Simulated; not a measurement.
Entries from a set of simulations; values are calculated unless marked as measured.

```xyz
16
Lattice="3.610 0.000 0.000 0.000 5.708 0.000 0.000 0.000 25.562" Properties=species:S:1:pos:R:3 subject="Simulated STM of Cu(310)" method="plane-wave DFT, PBEsol, built-in PAW; Tersoff-Hamann images (and 4 further levels or steps)" program="unnamed code" settings_of_one_run="cutoff 420 eV, 16×12×1 k-mesh, Fermi-Dirac occupations, smearing width 0.05 eV, surface Cu(310), biases (-0.05, -0.4, -1.2, 0.05, 0.4, 1.2) V, heights (3, 5) Å, PAW set soft 2" cost="6 runs, 28 min in all on 4 threads of Intel Xeon Platinum 8488C (Sapphire Rapids), shared host (the runs of this entry)" notes="The program’s warnings: xc potential rough in thin density. Windows of 0.1 eV or less hold few states of the mesh, so their images are sensitive to sampling. The in-plane cell was held at the value typed in, not relaxed." work_function="4.40 eV" filled_states_sample_bias_minus_0p05_v_setpoint_the_mean_density_at_3_a="corrugation 0.56 Å, highest over Cu" filled_states_sample_bias_minus_0p05_v_setpoint_the_mean_density_at_5_a="corrugation 0.55 Å, highest over Cu" filled_states_sample_bias_minus_0p4_v_setpoint_the_mean_density_at_3_a="corrugation 0.49 Å, highest over Cu" filled_states_sample_bias_minus_0p4_v_setpoint_the_mean_density_at_5_a="corrugation 0.28 Å, highest over Cu" filled_states_sample_bias_minus_1p2_v_setpoint_the_mean_density_at_3_a="corrugation 0.52 Å, highest over Cu" filled_states_sample_bias_minus_1p2_v_setpoint_the_mean_density_at_5_a="corrugation 0.28 Å, highest over Cu" empty_states_sample_bias_plus_0p05_v_setpoint_the_mean_density_at_3_a="corrugation 0.63 Å, highest over Cu" empty_states_sample_bias_plus_0p05_v_setpoint_the_mean_density_at_5_a="corrugation 0.28 Å, highest over Cu" empty_states_sample_bias_plus_0p4_v_setpoint_the_mean_density_at_3_a="corrugation 0.66 Å, highest over Cu" empty_states_sample_bias_plus_0p4_v_setpoint_the_mean_density_at_5_a="corrugation 0.32 Å, highest over Cu" empty_states_sample_bias_plus_1p2_v_setpoint_the_mean_density_at_3_a="corrugation 0.58 Å, highest over Cu" empty_states_sample_bias_plus_1p2_v_setpoint_the_mean_density_at_5_a="corrugation 0.29 Å, highest over Cu"
Cu    1.805    5.137    8.500
Cu    0.000    1.142    9.071
Cu    1.805    2.854    9.642
Cu    0.000    4.566   10.212
Cu    1.805    0.571   10.783
Cu    0.000    2.293   11.284
Cu    1.805    4.001   11.868
Cu    0.000    0.011   12.425
Cu    1.805    1.730   12.975
Cu    0.000    3.430   13.528
Cu    1.805    5.138   14.081
Cu    0.000    1.146   14.616
Cu    1.805    2.930   15.228
Cu    0.000    4.616   15.754
Cu    1.805    0.621   16.221
Cu    0.000    2.285   16.708
```

[Logs are printed without paths, hosts, clocks, repeated set-up lines and the standing remarks that a program may print on its own settings, such as how far it seeks lower states.]

[Hosts, paths, dates, database ids (printed as entryN), source tags and the programs' standing remarks are cut or masked in the printed files.]
